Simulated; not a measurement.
# The 1T-ZnCl2 bilayer (AA) under a gate, part 3 of 3

Wanted: Fermi level and gate voltage of the 1T-ZnCl2 bilayer (AA) as it is charged.

Plane-wave DFT, LDA, built-in PAW (the session's first sound run).

So far. Step 8 (Gated layer, added electrons 10×10¹³ per cm²): Against the uncharged case this takes +8.85 V.

## Step 9: Gated layer, added electrons -10×10¹³ per cm²

File input.yaml:

```yaml
crystal:
  lattice:
    - [3.4736096527, 0.0, 0.0]
    - [-1.7368048264, 3.0082342021, 0.0]
    - [0.0, 0.0, 46.6643333533]
  atoms:
    - { symbol: Cl, position: [0.6666666667, 0.3333333333, 0.4103776616] }
    - { symbol: Zn, position: [0.0, 0.0, 0.4392410811] }
    - { symbol: Cl, position: [0.3333333333, 0.6666666667, 0.4681239766] }
    - { symbol: Cl, position: [0.6666666667, 0.3333333333, 0.5318760234] }
    - { symbol: Zn, position: [0.0, 0.0, 0.5607589189] }
    - { symbol: Cl, position: [0.3333333333, 0.6666666667, 0.5896223384] }
  periodic: [true, true, false]
  symmetry: { detect: true }
total_charge: 0.104494
kpoints:
  mp_grid: { grid: [42, 42, 1] }
  band_path:
    path: [[0, 0, 0], [0.5, 0, 0], [0.33333333, 0.33333333, 0], [0, 0, 0]]
    npoints: 16
hamiltonian:
  xc: lda
scf:
  occupations: { method: fermi_dirac, width: 0.05 }
  convergence: { dr2_threshold: 1.0e-10 }
output:
  forces: true
  eigenvalues: true
  dos: { projected: true, e_range: [-3, 3], de: 0.01 }
  write_potential: true
  write_density: true
  volumetric_format: npy
  elf: true
external_charges:
  - { charge: 0, barrier: 10, axis: 3, height: 30.514, sigma: 0.25 }
  - { charge: -0.104494, axis: 3, height: 32.014, sigma: 0.42 }
```

Launch:

```
dft run input.yaml --threads 4 --pin off --max-ram 12288MiB --backend cpu --events-out ev --progress --plain --runs-dir out
```

Numbers of over 12 decimals in the logs are rounded to 6 here.

Log:

```text
[...]
Crystal: 6 atoms, lattice volume = 487.616 Å³
Basis set: ecut = 420 eV, 9521 PW (Γ)
Bands: 32, of which v1, the nominal top of the filled ones, is band 26 counted from 1 (25 counted from 0)
Symmetry: 6 space group operations
k-points: 169 of 1764 (time reversal used)
[...]
k-point 0: bands = [... 22 lower, -11.3457, -11.3457, -11.1097, -11.1097, -6.7625, -6.0855, -4.9871, -4.7159, ... 2 higher]
  k-point 1: bands = [... 22 lower, -11.3653, -11.3456, -11.1296, -11.1100, -6.7361, -6.0672, -4.9573, -4.6861, ... 2 higher]
  k-point 2: bands = [... 22 lower, -11.4225, -11.3457, -11.1878, -11.1108, -6.6600, -6.0150, -4.8705, -4.5992, ... 2 higher]
  k-point 168: bands = [... 22 lower, -12.0201, -11.9939, -11.6173, -11.5021, -5.9607, -5.5104, -2.8488, -2.7681, ... 2 higher]
[key lines of the parts left out:]
SCF converged after 16 iterations
Free energy (F): -10674.104836 eV
Fermi energy:    -11.093577 eV
```

The job ended after 4.2 min (4 threads of Arm Neoverse N1, shared host; peak memory 2 GiB).

The density of states has structure finer than the step of the table below, so its rows give means over 0.1 eV, whole bins alone (the curve runs from -3 to 1.99 eV). Peaks (eV: height): -2.22: 12.8, -1.72: 9.04, -0.73: 14.6, -0.47: 17.2, -0.37: 26.9, -0.31: 16.9, -0.25: 20.4.

Density of states against energy, zero at the Fermi level; means over each step:

```csv
energy (eV),density of states (states/eV a cell)
-2.9,2.59
-2.8,3.25
-2.7,3.57
-2.6,3.70
-2.5,3.98
-2.4,4.32
-2.3,5.15
-2.2,7.31
-2.1,6.32
-2.0,5.68
-1.9,5.89
-1.8,5.53
-1.7,6.74
-1.6,4.69
-1.5,4.54
-1.4,3.47
-1.3,3.12
-1.2,3.31
-1.1,4.84
-1.0,5.05
-0.9,5.94
-0.8,8.35
-0.7,10.9
-0.6,6.68
-0.5,12.1
-0.4,13.0
-0.3,12.4
-0.2,7.35
-0.1,3.40
0.0,1.24
0.1,0
```

Against the uncharged case this takes -9.12 V.

## Step 10: The series together

This step: plane-wave DFT, LDA, built-in PAW; charging by gates.

The potential behind each gate is read from every run and counted from the uncharged case.

Voltage on the gate against the layer's Fermi level, from the uncharged case. The gate voltage by added electrons:

```csv
added electrons (10¹³ per cm²),gate voltage (V)
-10.00,-9.12
-3.00,-4.27
-1.00,-2.84
0.00,0
1.00,2.85
3.00,4.26
10.00,8.85
```

Charge step over voltage step between neighbouring densities. Table of total capacitance by added electrons:

```csv
added electrons (10¹³ per cm²),total capacitance (µF/cm²)
-6.50,2.31
-2.00,2.24
-0.50,0.564
0.50,0.563
2.00,2.26
6.50,2.45
```

Work function of the face away from the gate. Table of work function of the far face by added electrons:

```csv
added electrons (1e13 /cm²),work function of the far face (eV)
-10.00,7.58
-3.00,7.60
-1.00,7.59
0.00,5.52
1.00,3.45
3.00,3.47
10.00,3.56
```

By hand: 10¹³ electrons per cm² are 0.001 e/Å², which by Gauss's law end a field of 0.181 V/Å. At 10×10¹³ holes per cm² the field towards a gate is 1.810 V/Å, which over the 4.5 Å from the outer atoms would drop 8.14 V; the run needs 9.12 V.

## Step 11: Varying the input: scf.lower_state_search = "off"

This step: plane-wave DFT, LDA, built-in PAW.

A run with a changed input: it repeats the earlier run at 1 × 10¹³ added electrons per cm² with scf.lower_state_search to off.

input.yaml, the sections that differ from step 9:

```yaml
total_charge: -0.010449
scf:
  occupations: { method: fermi_dirac, width: 0.05 }
  convergence: { dr2_threshold: 1.0e-10 }
  lower_state_search: "off"
output:
  forces: true
  eigenvalues: true
  write_potential: true
  write_density: true
  volumetric_format: npy
external_charges:
  - { charge: 0, barrier: 10, axis: 3, height: 30.514, sigma: 0.25 }
  - { charge: 0.010449, axis: 3, height: 32.014, sigma: 0.42 }
# crystal, kpoints, hamiltonian: as in step 9
```

Log:

```text
[...]
Crystal: 6 atoms, lattice volume = 487.616 Å³
Basis set: ecut = 420 eV, 9521 PW (Γ)
Bands: 33, of which v1, the nominal top of the filled ones, is band 26 counted from 1 (25 counted from 0)
Symmetry: 6 space group operations
k-points: 169 of 1764 (time reversal used)
[...]
SCF iter   1: F=—  HF=-10676.075878 eV  |F-HF|=—  |Δ(HF+E_count)|=         —  Δρ=1.63e-2  dr2=2.32e0  ethr=3.10e-3  ⟨swp⟩=20.4  Hψ=54960  notcnv=0  defer=59
[...]
SCF iter  12: F=-10675.277239 eV  HF=-10675.277239 eV  |F-HF|=1.20e-10  |Δ(HF+E_count)|=  2.87e-10  Δρ=5.41e-8  dr2=6.67e-12  ethr=1.00e-12  ⟨swp⟩=27.5  Hψ=53910  notcnv=0
SCF 1 converged in 12 iterations: F = -10675.277239 eV  dr2 = 6.67e-12
[...]
SCF converged after 12 iterations
Free energy (F): -10675.277239 eV
[...]
Internal energy: -10675.275333 eV  (E = F + TS)
E sigma→0 (E₀):  -10675.276286 eV
Entropy (-TS):   -0.001905 eV (-0.318 meV/atom)
Fermi energy:    -3.044618 eV
[...]
--- Forces (eV/Å), atoms and charges each counted from 1 ---
  atom   1  Cl    -0.00000000    -0.00000000    -0.00119517
  atom   2  Zn    -0.00000000     0.00000000    -0.01133537
  atom   3  Cl     0.00000000     0.00000000     0.01259477
  atom   4  Cl    -0.00000000    -0.00000000     0.01203399
  atom   5  Zn    -0.00000000    -0.00000000    -0.05385096
  atom   6  Cl     0.00000000     0.00000000     0.02966311
  external charge   1     0.00000000     0.00000000     0.01303868
  external charge   2     0.00000000     0.00000000    -0.00094510
  max |Σ_I F_I| component, the external charges' with the atoms': 3.96e-6 eV/Å
--- Band table (eV; the first three rows and the last of 169) ---
  k-point 0: bands = [... 22 lower, -7.5396, -7.5396, -7.4299, -7.4299, -3.0188, -2.4312, -1.1745, -1.0804, ... 3 higher]
  k-point 1: bands = [... 22 lower, -7.5593, -7.5396, -7.4493, -7.4296, -2.9917, -2.4124, -1.1445, -1.0505, ... 3 higher]
  k-point 2: bands = [... 22 lower, -7.6169, -7.5400, -7.5068, -7.4289, -2.9131, -2.3586, -1.0573, -0.9636, ... 3 higher]
  k-point 168: bands = [... 22 lower, -8.2591, -8.2493, -7.8749, -7.8612, -2.1910, -1.8039, 0.9153, 0.9421, ... 3 higher]
```

Run time: 3.7 min. Hardware: 4 threads; peak memory 2.1 GiB; 15 min of CPU time.

This step gave:

- energy at zero smearing: -10675.2763 eV
- potential beyond the upper barrier and gate, less the barrier, from the Fermi level: 2.636 eV

The electronic bands at the labelled points (eV, zero at the Fermi level):

```csv
point,band 23,band 24,band 25,band 26,band 27,band 28,band 29,band 30
Γ,-4.49,-4.49,-4.39,-4.39,0.03,0.61,1.87,1.96
halfway,-5.28,-4.78,-4.57,-4.44,0.92,1.17,2.70,3.00
M,-4.91,-4.79,-4.68,-4.52,0.09,0.23,2.59,2.74
halfway,-5.12,-5.02,-4.84,-4.70,0.65,0.77,3.39,3.73
K,-5.21,-5.20,-4.83,-4.82,0.85,1.24,3.96,3.99
halfway,-5.12,-5.00,-4.86,-4.60,1.17,1.29,3.52,3.59
Γ,-4.49,-4.49,-4.39,-4.39,0.03,0.61,1.87,1.96
```

Force by atom:

```csv
atom,x (eV/Å),y (eV/Å),z (eV/Å),size
Cl1,0.0000,0.0000,-0.0012,0.0012
Zn2,0.0000,0.0000,-0.0113,0.0113
Cl3,0.0000,0.0000,0.0126,0.0126
Cl4,0.0000,0.0000,0.0120,0.0120
Zn5,0.0000,0.0000,-0.0539,0.0539
Cl6,0.0000,0.0000,0.0297,0.0297
```

```csv
quantity,this run,earlier run,difference
"potential beyond the upper barrier and gate, less the barrier, from the Fermi level (eV)",2.636,2.636,0
```

Nothing in the table moves by 0.01 in its unit.

## Step 12: Varying the input: hamiltonian.dispersion = "d3bj"

This step: plane-wave DFT, LDA, built-in PAW, but for the change named below.

Another changed input: it repeats the earlier run at 1 × 10¹³ added electrons per cm² with hamiltonian.dispersion to d3bj.

input.yaml: that of step 11 with these lines changed.

```diff
@@ -22,2 +22,3 @@
   xc: lda
+  dispersion: d3bj
 scf:
@@ -25,3 +26,2 @@
   convergence: { dr2_threshold: 1.0e-10 }
-  lower_state_search: "off"
 output:
```

Log:

```text
Warning: the engine holds no damping parameters fitted to this dispersion correction and functional, so the run takes those fitted to pbe (hamiltonian.dispersion, under Limitations)
[...]
Crystal: 6 atoms, lattice volume = 487.616 Å³
Basis set: ecut = 420 eV, 9521 PW (Γ)
Bands: 33, of which v1, the nominal top of the filled ones, is band 26 counted from 1 (25 counted from 0)
Symmetry: 6 space group operations
k-points: 169 of 1764 (time reversal used)
[...]
SCF iter   1: F=—  HF=-10677.399131 eV  |F-HF|=—  |Δ(HF+E_count)|=         —  Δρ=1.63e-2  dr2=2.32e0  ethr=3.10e-3  ⟨swp⟩=20.4  Hψ=54960  notcnv=0  defer=59
[...]
SCF iter  12: F=-10676.600492 eV  HF=-10676.600492 eV  |F-HF|=1.20e-10  |Δ(HF+E_count)|=  2.87e-10  Δρ=5.41e-8  dr2=6.67e-12  ethr=1.00e-12  ⟨swp⟩=27.5  Hψ=53910  notcnv=0
SCF 1 converged in 12 iterations: F = -10676.600492 eV  dr2 = 6.67e-12
[...]
SCF converged after 12 iterations
Free energy (F): -10676.600492 eV
[...]
Internal energy: -10676.598586 eV  (E = F + TS)
E sigma→0 (E₀):  -10676.599539 eV
Entropy (-TS):   -0.001905 eV (-0.318 meV/atom)
Fermi energy:    -3.044618 eV
[...]
--- Forces (eV/Å), atoms and charges each counted from 1 ---
  atom   1  Cl    -0.00000000    -0.00000000     0.07149431
  atom   2  Zn     0.00000000     0.00000000     0.03193251
  atom   3  Cl     0.00000000     0.00000000     0.02968728
  atom   4  Cl    -0.00000000    -0.00000000    -0.00505852
  atom   5  Zn    -0.00000000    -0.00000000    -0.09711884
  atom   6  Cl     0.00000000     0.00000000    -0.04302636
  external charge   1     0.00000000     0.00000000     0.01303868
  external charge   2     0.00000000     0.00000000    -0.00094510
  max |Σ_I F_I| component, the external charges' with the atoms': 3.96e-6 eV/Å
--- Band table (eV; the first three rows and the last of 169) ---
  k-point 0: bands = [... 22 lower, -7.5396, -7.5396, -7.4299, -7.4299, -3.0188, -2.4312, -1.1745, -1.0804, ... 3 higher]
  k-point 1: bands = [... 22 lower, -7.5593, -7.5396, -7.4493, -7.4296, -2.9917, -2.4124, -1.1445, -1.0505, ... 3 higher]
  k-point 2: bands = [... 22 lower, -7.6169, -7.5400, -7.5068, -7.4289, -2.9131, -2.3586, -1.0573, -0.9636, ... 3 higher]
  k-point 168: bands = [... 22 lower, -8.2591, -8.2493, -7.8749, -7.8612, -2.1910, -1.8039, 0.9153, 0.9421, ... 3 higher]
```

The job ended after 3.7 min (4 threads; peak memory 2.1 GiB; 15 min of CPU time).

Numbers from this step:

| Property | Result |
| --- | --- |
| energy at zero smearing | -10676.5995 eV |

Electronic bands along the path, in eV, zero at the Fermi level:

```csv
point,band 23,band 24,band 25,band 26,band 27,band 28,band 29,band 30
Γ,-4.49,-4.49,-4.39,-4.39,0.03,0.61,1.87,1.96
halfway,-5.28,-4.78,-4.57,-4.44,0.92,1.17,2.70,3.00
M,-4.91,-4.79,-4.68,-4.52,0.09,0.23,2.59,2.74
halfway,-5.12,-5.02,-4.84,-4.70,0.65,0.77,3.39,3.73
K,-5.21,-5.20,-4.83,-4.82,0.85,1.24,3.96,3.99
halfway,-5.12,-5.00,-4.86,-4.60,1.17,1.29,3.52,3.59
Γ,-4.49,-4.49,-4.39,-4.39,0.03,0.61,1.87,1.96
```

Force by atom:

```csv
atom,x (eV/Å),y (eV/Å),z (eV/Å),size
Cl1,0.0000,0.0000,0.0715,0.0715
Zn2,0.0000,0.0000,0.0319,0.0319
Cl3,0.0000,0.0000,0.0297,0.0297
Cl4,0.0000,0.0000,-0.0051,0.0051
Zn5,0.0000,0.0000,-0.0971,0.0971
Cl6,0.0000,0.0000,-0.0430,0.0430
```

```csv
quantity,this run,earlier run,difference
"potential beyond the upper barrier and gate, less the barrier, from the Fermi level (eV)",2.636,2.636,0
```

Nothing in the table moves by 0.01 in its unit.

## Step 13: Outcome

| Item | Value |
| --- | --- |
| gap with uncharged gates | 4.45 eV |
| gate voltage at 10×10¹³ holes per cm² | -9.12 V |
| gate voltage at 10×10¹³ electrons per cm² | +8.85 V |
| total capacitance near 6.5×10¹³ holes per cm² | 2.31 µF/cm² |

In words: Putting 10×10¹³ holes per cm² on the layer takes -9.12 V on the gate; how far the Fermi level moves against the bands is taken for single layers without spin and with an even electron count alone. Between the first holes and the first electrons the voltage runs over 5.69 V: the drop across the plates for that charge, plus the way of the Fermi level through the region of the 4.45 eV gap. The zero of the voltage lies where the smearing puts the uncharged Fermi level. Plates 4.5 Å apart would give 1.97 µF/cm² in vacuum; the computed total runs from 0.56 to 2.45 µF/cm². A value over that of the plates means that the screening charge has its centre outside the outer atoms; a low density of states works the other way. Few carriers sample few k-points, so the slopes at the lowest densities depend on the mesh and on the temperature. The gates are charged sheets behind model barriers, not atoms.

[Logs are printed without paths, hosts, clocks, repeated set-up lines and the standing remarks that a program may print on its own settings, such as how far it seeks lower states.]

[Hosts, paths, dates, database ids (printed as entryN), source tags and the programs' standing remarks are cut or masked in the printed files.]

[Maps of the electrostatic potential energy from the program leave out the sawtooth potential of an applied field or a dipole correction, so their vacuum need not be flat; planar profiles and work functions include it.]
